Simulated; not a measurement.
**Stack of 2H-MoSSe under 1T-NiS2, upper layer turned by 180° in a perpendicular field**

Wanted: the out-of-plane response of the stack of 2H-MoSSe under 1T-NiS2, upper layer turned by 180°. A positive field points along +c.

Method: plane-wave DFT, PBE-D3(BJ), built-in PAW.

## Step 1: Set-up

The cell holds 6 atoms: 1 Se, 1 Mo, 3 S and 1 Ni. Its edges and angles: a = 3.300 Å, b = 3.300 Å, c = 47.830 Å, α = 90.0°, β = 90.0°, γ = 120.0°. Regions: layer 1: 2H-MoSSe, 3 atoms (1 Se, 1 Mo and 1 S); layer 2: 1T-NiS2, 3 atoms (2 S and 1 Ni). Vacuum lies along c.

## Step 2: Relaxation

The starting cell is a guess, so the in-plane lattice and the atoms are relaxed first, with the slab cut off from its images along the normal.

input.yaml reads:

```yaml
crystal:
  lattice:
    - [3.3, 0.0, 0.0]
    - [-1.65, 2.8578838325, 0.0]
    - [0.0, 0.0, 47.8304841183]
  atoms:
    - { symbol: Se, position: [0.3333333333, 0.6666666667, 0.4118712232] }
    - { symbol: Mo, position: [0.0, 0.0, 0.4496802795] }
    - { symbol: S, position: [0.3333333333, 0.6666666667, 0.4828107389] }
    - { symbol: S, position: [0.6666666667, 0.3333333333, 0.545532245] }
    - { symbol: Ni, position: [0.3333333333, 0.6666666667, 0.5668305109] }
    - { symbol: S, position: [0.0, 0.0, 0.5881287768] }
  periodic: [true, true, false]
kpoints:
  mp_grid: { grid: [12, 12, 1] }
hamiltonian:
  xc: pbe
  dispersion: d3bj
scf:
  occupations: { method: fermi_dirac, width: 0.05 }
  convergence: { dr2_threshold: 1.0e-09 }
relax:
  f_tol: 0.004
  max_steps: 90
  cell: {}
output:
  write_potential: true
  write_density: true
  volumetric_format: npy
```

Started as:

```sh
$ dft run input.yaml --threads 2 --pin off --max-ram 4096MiB --backend cpu --events-out ev --progress --plain --runs-dir out
```

Numbers of over 12 decimals in the logs are rounded to 6 here.

Log:

```text
Warning: relax.cell: scf.convergence.dr2_threshold = 1e-9 eV is looser than the 1.76635407341e-10 eV advised for a relaxation that steers and ends on the stress (1e-10 eV for each atom of the cell: 6, times the square of relax.cell.stress_2d_tol = 0.05 N/m over 18.4 Å (the atoms' height at the walk's start and 5 Å past either face), 2.713e-2 GPa, over a crystal's default 0.05). What an SCF threshold leaves in a stress goes as its square root, and in the free energy as the threshold itself, and one threshold admits the most on a small cell: [figures from the program's tests cut] Set scf.convergence.dr2_threshold to 1.76635407341e-10 eV or tighter. [rest of the remark cut]
Engine: dft, x86_64-unknown-linux-gnu
Pseudopotentials: kind: paw
Pseudopotential: Se, paw, valence charge 16, recommended cutoff 420 eV (normal), Se.paw
Pseudopotential: Mo, paw, valence charge 14, recommended cutoff 420 eV (normal), Mo.paw
Pseudopotential: S, paw, valence charge 6, recommended cutoff 420 eV (normal), S.paw
Pseudopotential: Ni, paw, valence charge 18, recommended cutoff 420 eV (normal), Ni.paw
Functional definition: PBE
  parameter kappa = 0.804
  parameter beta = 0.066725
  exchange = pbe_x(kappa = kappa, mu = beta*pi^2/3)
  correlation = pbe_c(beta = beta)
Crystal: 6 atoms, lattice volume = 451.090 Å³
Basis set: ecut = 420 eV, 8979 PW (Γ), exchange–correlation on 48×48×640 points (8 copies of the dense FFT grid, shifted against one another)
Bands: 40, of which v1, the nominal top of the filled ones, is band 33 counted from 1 (32 counted from 0)
Symmetry: 6 space group operations
Space group: P3m1 (ITA 156), of the structure as read, at distance tolerance 7.7e-5 Å
k-points: 19 of 144 (time reversal used)
Non-local potential: Se, projectors of the file, l = 0: 2, l = 1: 2, l = 2: 3, l = 3: 1
Non-local potential: Mo, projectors of the file, l = 0: 3, l = 1: 2, l = 2: 2, l = 3: 1
Non-local potential: S, projectors of the file, l = 0: 2, l = 1: 2, l = 2: 2
Non-local potential: Ni, projectors of the file, l = 0: 3, l = 1: 2, l = 2: 3, l = 3: 1
PAW form: soft (Blöchl's): semilocal exchange-correlation on the pseudo side does not see the compensation charge
PAW one-centre angular grid: Se, 590 points (default); XC on 64 Gauss nodes
PAW one-centre angular grid: Mo, 590 points (default); XC on 64 Gauss nodes
PAW one-centre angular grid: S, 110 points (default); XC on 64 Gauss nodes
PAW one-centre angular grid: Ni, 590 points (default); XC on 64 Gauss nodes
Initial density: superposition of atomic densities (neutral atoms: chi_scale 0, normalization atom), corrected by the library's trained network
Initial wavefunctions: pseudopotential atomic-orbital guess
Functional: x = pbe(κ = 0.804, μ = 0.219515), c = pbe(β = 0.066725)
SCF iter   1: F=—  HF=-18975.429170 eV  |F-HF|=—  |Δ(HF+E_count)|=         —  Δρ=3.59e-3  dr2=2.44e-1  ethr=1.77e-3  ⟨swp⟩=17.8  Hψ=5340  notcnv=0
preconditioner: auto → Resta (q_TF=auto, 1.980 Å⁻¹)  ε∞=3.1  [insulator: Δε(μ)=0.489 eV  Ē_g=7.716 eV  σ=0.050 eV  W_gap=0.98  n_scr=30 (ndim 8)  ℏωp=11.1 eV  f_vac=0.746  D(μ)=0.04/eV (n_scr^D=0)  ε∞_Penn≈3.1  vacuum switching on, ρ_ref=4.3e-3 e/Å³]
SCF iter   2: F=—  HF=-18975.467656 eV  |F-HF|=—  |Δ(HF+E_count)|=   3.85e-2  Δρ=6.88e-3  dr2=6.60e-1  ethr=3.70e-4  ⟨swp⟩=4.9  Hψ=1829  notcnv=0  defer=3  recentre
preconditioner: auto → LDOS  [insulator: Δε(μ)=0.341 eV  Ē_g=7.804 eV  σ=0.050 eV  W_gap=0.94  n_scr=30 (ndim 8)  ℏωp=11.1 eV  f_vac=0.746  D(μ)=0.13/eV (n_scr^D=2)  ε∞_Penn≈3.0  β→1.0]
SCF iter   3: F=—  HF=-18975.417950 eV  |F-HF|=—  |Δ(HF+E_count)|=   4.97e-2  Δρ=1.83e-3  dr2=2.30e-2  ethr=3.70e-4  ⟨swp⟩=4.3  Hψ=1445  notcnv=0  defer=5
SCF iter   4: F=—  HF=-18975.420780 eV  |F-HF|=—  |Δ(HF+E_count)|=   2.83e-3  Δρ=9.80e-4  dr2=1.88e-2  ethr=3.48e-5  ⟨swp⟩=3.0  Hψ=1417  notcnv=0  defer=4
SCF iter   5: F=—  HF=-18975.419563 eV  |F-HF|=—  |Δ(HF+E_count)|=   1.22e-3  Δρ=1.36e-4  dr2=1.44e-4  ethr=2.85e-5  ⟨swp⟩=2.6  Hψ=971  notcnv=0  defer=4
SCF iter   6: F=—  HF=-18975.419616 eV  |F-HF|=—  |Δ(HF+E_count)|=   5.23e-5  Δρ=9.56e-5  dr2=9.75e-5  ethr=2.17e-7  ⟨swp⟩=3.6  Hψ=1823  notcnv=0  defer=4
SCF iter   7: F=—  HF=-18975.419577 eV  |F-HF|=—  |Δ(HF+E_count)|=   3.90e-5  Δρ=1.56e-4  dr2=2.87e-4  ethr=1.48e-7  ⟨swp⟩=3.7  Hψ=1605  notcnv=0  defer=4
SCF iter   8: F=—  HF=-18975.419554 eV  |F-HF|=—  |Δ(HF+E_count)|=   2.27e-5  Δρ=1.01e-4  dr2=4.96e-5  ethr=1.48e-7  ⟨swp⟩=2.2  Hψ=980  notcnv=0  defer=4
SCF iter   9: F=—  HF=-18975.419547 eV  |F-HF|=—  |Δ(HF+E_count)|=   7.17e-6  Δρ=3.73e-5  dr2=8.11e-6  ethr=7.52e-8  ⟨swp⟩=1.5  Hψ=892  notcnv=0  defer=4
SCF iter  10: F=—  HF=-18975.419544 eV  |F-HF|=—  |Δ(HF+E_count)|=   2.73e-6  Δρ=1.12e-5  dr2=6.18e-7  ethr=1.23e-8  ⟨swp⟩=3.4  Hψ=1545  notcnv=0  defer=4
SCF iter  11: F=—  HF=-18975.419490 eV  |F-HF|=—  |Δ(HF+E_count)|=   5.41e-5  Δρ=3.13e-6  dr2=5.91e-8  ethr=9.37e-10  ⟨swp⟩=2.5  Hψ=1220  notcnv=0  defer=4
SCF iter  12: F=—  HF=-18975.419490 eV  |F-HF|=—  |Δ(HF+E_count)|=   1.84e-8  Δρ=1.05e-6  dr2=1.01e-8  ethr=8.95e-11  ⟨swp⟩=3.2  Hψ=1579  notcnv=0  defer=4
SCF iter  13: F=-18975.419490 eV  HF=-18975.419490 eV  |F-HF|=1.24e-10  |Δ(HF+E_count)|=  7.49e-10  Δρ=2.35e-7  dr2=6.47e-10  ethr=1.52e-12  ⟨swp⟩=10.4  Hψ=6748  notcnv=0
SCF 1 converged in 13 iterations: F = -18975.419490 eV  dr2 = 6.47e-10
  greatest PAW one-centre occupation: 1.000 electrons in one spin orbital (limit 2), on the Ni atom at site 4 (counted from 0), in its partial waves of l = 1
relax step   1: F+E_penalty+E_count = -18975.41949008 eV  Δ(F+E_penalty+E_count) = +0.000e0 eV  max|allowed force component| = 2.391e0 eV/Å  Δτ_max = 0.0000 Å  P = +1.154 N/m  Ω = 451.090 Å³  fix = [c, alpha, beta]  reactions: c +0.000 N/m  (13 SCF iters, accepted)
Crystal: 6 atoms, lattice volume = 445.545 Å³
Basis set: ecut = 420 eV, 8859 PW (Γ), exchange–correlation on 48×48×640 points (8 copies of the dense FFT grid, shifted against one another)
Initial density: handed on by an earlier stage of this run
Initial wavefunctions: those handed on with the density
iter 1 solved again at ethr=2.37e-4 eV; its pass at ethr=3.10e-3 eV (dr2=1.56e-1 eV) is discarded
SCF iter   1: F=—  HF=-18975.850328 eV  |F-HF|=—  |Δ(HF+E_count)|=         —  Δρ=6.30e-3  dr2=1.61e-1  ethr=2.37e-4  ⟨swp⟩=2.5  Hψ=5481  notcnv=0
preconditioner: auto → LDOS  [insulator: Δε(μ)=0.310 eV  Ē_g=7.877 eV  σ=0.050 eV  W_gap=0.90  n_scr=30 (ndim 8)  ℏωp=11.1 eV  f_vac=0.749  D(μ)=0.13/eV (n_scr^D=2)  ε∞_Penn≈3.0  β→1.0]
[...]
SCF iter   9: F=—  HF=-18975.966227 eV  |F-HF|=—  |Δ(HF+E_count)|=   5.33e-5  Δρ=8.77e-6  dr2=4.28e-7  ethr=8.03e-9  ⟨swp⟩=2.9  Hψ=1404  notcnv=0  defer=6
SCF iter  10: F=—  HF=-18975.966227 eV  |F-HF|=—  |Δ(HF+E_count)|=   4.98e-8  Δρ=6.02e-6  dr2=1.20e-7  ethr=6.49e-10  ⟨swp⟩=3.6  Hψ=1776  notcnv=0  defer=6
SCF iter  11: F=—  HF=-18975.966227 eV  |F-HF|=—  |Δ(HF+E_count)|=   1.69e-7  Δρ=1.89e-6  dr2=2.00e-8  ethr=1.81e-10  ⟨swp⟩=2.6  Hψ=1171  notcnv=0  defer=6
SCF iter  12: F=—  HF=-18975.966227 eV  |F-HF|=—  |Δ(HF+E_count)|=   1.32e-8  Δρ=5.33e-7  dr2=3.24e-9  ethr=3.03e-11  ⟨swp⟩=3.1  Hψ=1470  notcnv=0  defer=6
SCF iter  13: F=—  HF=-18975.966227 eV  |F-HF|=—  |Δ(HF+E_count)|=  4.29e-10  Δρ=3.69e-7  dr2=1.73e-9  ethr=1.52e-12  ⟨swp⟩=11.6  Hψ=5896  notcnv=0
SCF iter  14: F=—  HF=-18975.966227 eV  |F-HF|=—  |Δ(HF+E_count)|=  5.46e-10  Δρ=2.79e-7  dr2=2.18e-9  ethr=1.52e-12  ⟨swp⟩=10.6  Hψ=5229  notcnv=0
SCF iter  15: F=-18975.966227 eV  HF=-18975.966227 eV  |F-HF|=2.38e-9  |Δ(HF+E_count)|=   1.88e-9  Δρ=1.29e-7  dr2=3.40e-10  ethr=1.52e-12  ⟨swp⟩=8.4  Hψ=4956  notcnv=0
SCF 3 converged in 15 iterations: F = -18975.966227 eV  dr2 = 3.40e-10
relax step   3: F+E_penalty+E_count = -18975.96622741 eV  Δ(F+E_penalty+E_count) = -1.430e-1 eV  max|allowed force component| = 4.460e-1 eV/Å  Δτ_max = 0.1934 Å  P = +2.382 N/m  Ω = 431.848 Å³  energy of the carried Pulay correction = +6.664e-4 eV  fix = [c, alpha, beta]  reactions: c +0.000 N/m  (15 SCF iters, accepted)
[...]
relax step   4: F+E_penalty+E_count = -18975.99448856 eV  Δ(F+E_penalty+E_count) = -2.826e-2 eV  max|allowed force component| = 7.890e-2 eV/Å  Δτ_max = 0.0975 Å  P = +0.034 N/m  Ω = 440.830 Å³  energy of the carried Pulay correction = +3.518e-4 eV  fix = [c, alpha, beta]  reactions: c +0.000 N/m  (15 SCF iters, accepted)
[...]
relax step   5: F+E_penalty+E_count = -18975.99515349 eV  Δ(F+E_penalty+E_count) = -6.649e-4 eV  max|allowed force component| = 2.042e-2 eV/Å  Δτ_max = 0.0300 Å  P = +0.012 N/m  Ω = 441.197 Å³  energy of the carried Pulay correction = +3.390e-4 eV  fix = [c, alpha, beta]  reactions: c +0.000 N/m  (10 SCF iters, accepted)
[...]
relax step   6: F+E_penalty+E_count = -18975.99523161 eV  Δ(F+E_penalty+E_count) = -7.812e-5 eV  max|allowed force component| = 1.167e-3 eV/Å  Δτ_max = 0.0071 Å  P = -0.012 N/m  Ω = 440.981 Å³  energy of the carried Pulay correction = +3.465e-4 eV  fix = [c, alpha, beta]  reactions: c -0.000 N/m  (9 SCF iters, accepted)
Initial wavefunctions: pseudopotential atomic-orbital guess (no wavefunctions were taken with the density)
iter 1 solved again at ethr=1.64e-7 eV; its pass at ethr=3.10e-3 eV (dr2=1.09e-4 eV) is discarded
SCF iter   1: F=—  HF=-18975.995024 eV  |F-HF|=—  |Δ(HF+E_count)|=         —  Δρ=1.22e-5  dr2=1.01e-7  ethr=1.64e-7  ⟨swp⟩=6.6  Hψ=9036  notcnv=0
preconditioner: auto → LDOS  [insulator: Δε(μ)=0.140 eV  Ē_g=7.672 eV  σ=0.050 eV  W_gap=0.60  n_scr=30 (ndim 8)  ℏωp=11.2 eV  f_vac=0.747  D(μ)=0.56/eV (n_scr^D=6)  ε∞_Penn≈3.1  β→1.0]
SCF iter   2: F=—  HF=-18975.994929 eV  |F-HF|=—  |Δ(HF+E_count)|=   9.48e-5  Δρ=2.62e-5  dr2=2.29e-6  ethr=1.53e-10  ⟨swp⟩=4.5  Hψ=2526  notcnv=0
SCF iter   3: F=—  HF=-18975.994928 eV  |F-HF|=—  |Δ(HF+E_count)|=   5.95e-7  Δρ=1.73e-5  dr2=1.03e-6  ethr=1.53e-10  ⟨swp⟩=3.4  Hψ=1596  notcnv=0
SCF iter   4: F=—  HF=-18975.994928 eV  |F-HF|=—  |Δ(HF+E_count)|=   2.93e-7  Δρ=5.79e-6  dr2=1.20e-7  ethr=1.53e-10  ⟨swp⟩=3.0  Hψ=1419  notcnv=0
SCF iter   5: F=—  HF=-18975.994929 eV  |F-HF|=—  |Δ(HF+E_count)|=   7.30e-8  Δρ=1.39e-6  dr2=1.31e-8  ethr=1.53e-10  ⟨swp⟩=2.5  Hψ=1262  notcnv=0
SCF iter   6: F=—  HF=-18975.994929 eV  |F-HF|=—  |Δ(HF+E_count)|=   8.86e-9  Δρ=4.91e-7  dr2=5.55e-9  ethr=1.99e-11  ⟨swp⟩=3.0  Hψ=1337  notcnv=0
SCF iter   7: F=-18975.994929 eV  HF=-18975.994929 eV  |F-HF|=9.43e-9  |Δ(HF+E_count)|=  3.64e-10  Δρ=1.58e-7  dr2=1.21e-10  ethr=1.52e-12  ⟨swp⟩=14.1  Hψ=6453  notcnv=0
SCF 7 converged in 7 iterations: F = -18975.994929 eV  dr2 = 1.21e-10
relax step   7: F+E_penalty+E_count = -18975.99492853 eV  Δ(F+E_penalty+E_count) = +3.031e-4 eV  max|allowed force component| = 1.159e-3 eV/Å  Δτ_max = 0.0000 Å  P = -0.013 N/m  Ω = 440.981 Å³  fix = [c, alpha, beta]  reactions: c -0.000 N/m  stress off target by 1.34e-2 N/m on what of the cell is left free  SCF on the basis re-selected at this cell (its energy is not comparable with the rows above)  (7 SCF iters)
basis re-selected at this cell: Δ(F+E_penalty+E_count) = +3.031e-4 eV, ΔP = -0.002 N/m vs the last step (what re-selecting the basis moved, of the pressure what is left beyond the Pulay correction that the steps carried, after the strain that the cell walked since its last selection, with what the two solves' SCF thresholds leave and, on support functions, any second-order correction that the steps lacked; it is no m [...]
SCF converged after 7 iterations
Free energy (F): -18975.994929 eV
Harris-Foulkes:  -18975.994929 eV  (|F-HF|=9.43e-9)
Internal energy: -18975.989810 eV  (E = F + TS)
E sigma→0 (E₀):  -18975.992369 eV
Entropy (-TS):   -0.005118 eV (-0.853 meV/atom)
Fermi energy:    -4.912656 eV
--- Per-component energies (eV) ---
  E_band       = -1961.840631
  E_kinetic    = 1162.686245
  E_local      = -364703.599409  (includes V_loc(G=0)·N_el)
  E_nonlocal   = 262.961735
  E_hartree    = 181236.211655
  E_xc         = -664.914212
  E_vxc        = -700.412439  (∫ρ·V_xc dr)
  E_paw        = -8538.160055  (= ΣΔE_a)
  E_vpaw       = -455.897919  (= ΣTr[D̂ρ^β])
  E_aug_tail   = -0.000005  (compensation charges beyond the density's cutoff)
  E_ewald      = 172270.891950
  E_disp       = -2.067714  (pairwise vdW)
  E_smearing   = -0.005118  (= −TS)
  E_closure    = 0.000000  (closes the sum)
  Σ components = -18975.994929   (vs F -18975.994929, Δ=0.00e0)
--- Forces (eV/Å), atoms counted from 1 ---
  atom   1  Se     0.00000000     0.00000000    -0.00045839
  atom   2  Mo    -0.00000000     0.00000000     0.00115993
  atom   3  S      0.00000000     0.00000000    -0.00093106
  atom   4  S      0.00000000     0.00000000     0.00044738
  atom   5  Ni     0.00000000     0.00000000    -0.00040442
  atom   6  S      0.00000000     0.00000000     0.00019324
  max |Σ_I F_I| component: 6.69e-6 eV/Å
--- 2D stress c σ (N/m, compression-positive) ---
       -0.013429      -0.000000      -0.000000
        0.000000      -0.013429       0.000000
       -0.000000       0.000000      -0.000000
  P = ½ c Tr σ = -0.0134 N/m
--- Band table (eV; the first three rows and the last of 19) ---
  k-point 0: bands = [... 29 lower, -6.3538, -5.1469, -5.1469, -4.9674, -3.2897, -3.2897, -2.9697, -2.9697, ... 3 higher]
  k-point 1: bands = [... 29 lower, -6.2718, -5.5359, -5.2313, -5.0006, -3.6781, -3.3592, -3.1411, -2.9221, ... 3 higher]
  k-point 2: bands = [... 29 lower, -6.2359, -5.9817, -5.5031, -5.3779, -4.3897, -3.5766, -3.4951, -3.1002, ... 3 higher]
  k-point 18: bands = [... 29 lower, -7.5671, -6.7663, -6.7336, -5.7671, -4.5580, -4.5052, -4.2568, -2.7462, ... 3 higher]
  the weakly bound empty levels are not read free of the cell's end (no_gap_told)
--- Relaxed structure (6 steps of the walk, 6 accepted, 1 SCFs on fresh bases) ---
  F+E_penalty+E_count = -18975.99492853 eV   max|allowed force component| = 1.159e-3 eV/Å   (the final SCF, on the basis selected at the relaxed cell)
  cell:  # Å, volume = 440.9813 Å³
    - [3.262814, 0, 0]
    - [-1.631407, 2.825680, 0]
    - [0, 0, 47.8304841183]
  atoms:
    - { symbol: Se, position: [0.333333, 0.666667, 0.415362] }
    - { symbol: Mo, position: [-1.2335811382928859e-17, -3.083952846216891e-17, 0.450767] }
    - { symbol: S, position: [0.333333, 0.666667, 0.482423] }
    - { symbol: S, position: [0.666667, 0.333333, 0.540314] }
    - { symbol: Ni, position: [0.333333, 0.666667, 0.565387] }
    - { symbol: S, position: [-1.2335811382928868e-17, -3.0839528462168936e-17, 0.590601] }
```

Wall time 8.1 min (2 threads of AMD EPYC (Zen 3), shared host); peak memory 0.84 GiB.

This run has no spin polarisation, although Ni can carry a moment.

The steps of the relaxation:

| step | energy less that of the first step (eV) | largest force component (eV/Å) | volume (Å³) |
| --- | --- | --- | --- |
| 1 | 0.0000 | 2.3908 | 451.09 |
| 2 | -0.4037 | 1.9153 | 445.54 |
| 3 | -0.5467 | 0.4460 | 431.85 |
| 4 | -0.5750 | 0.0789 | 440.83 |
| 5 | -0.5757 | 0.0204 | 441.20 |
| 6 | -0.5757 | 0.0012 | 440.98 |
| 7* | -0.5754 | 0.0012 | 440.98 |

Relaxation steps marked * repeat the geometry before them on a plane-wave basis chosen anew for their cell, so energy and pressure can jump there.

The run keeps the 6 symmetry operations that it works with, so distortions that break them were not tested.

| cell as run | before | after | change |
| --- | --- | --- | --- |
| a (Å) | 3.300 | 3.263 | -1.1 % |
| b (Å) | 3.300 | 3.263 | -1.1 % |

The atoms that moved most (Å, along periodic axes as changes of fractional coordinates times the final cell, across vacuum about the mean position):

| atom | dx | dy | dz | length |
| --- | --- | --- | --- | --- |
| S4 | 0.000 | 0.000 | -0.250 | 0.250 |
| Se1 | 0.000 | 0.000 | 0.167 | 0.167 |
| S6 | 0.000 | 0.000 | 0.118 | 0.118 |
| Ni5 | 0.000 | 0.000 | -0.069 | 0.069 |
| Mo2 | 0.000 | 0.000 | 0.052 | 0.052 |
| S3 | 0.000 | 0.000 | -0.019 | 0.019 |

The relaxed structure:

```xyz
6
Lattice="3.2628 0.0000 0.0000 -1.6314 2.8257 0.0000 0.0000 0.0000 47.8305" Properties=species:S:1:pos:R:3
Se    0.0000    1.8838   19.8669
Mo    0.0000    0.0000   21.5604
S     0.0000    1.8838   23.0745
S     1.6314    0.9419   25.8435
Ni    0.0000    1.8838   27.0427
S     0.0000    0.0000   28.2487
```

Numbers from this step:

```
energy at zero smearing : -18975.9924 eV
```

The lattice constant a goes from 3.300 to 3.263 Å.

(Continued in part 2 of 2.)

[Logs are printed without paths, hosts, clocks, repeated set-up lines and the standing remarks that a program may print on its own settings, such as how far it seeks lower states.]

[Hosts, paths, dates, database ids (printed as entryN), source tags and the programs' standing remarks are cut or masked in the printed files.]

[Maps of the electrostatic potential energy from the program leave out the sawtooth potential of an applied field or a dipole correction, so their vacuum need not be flat; planar profiles and work functions include it.]
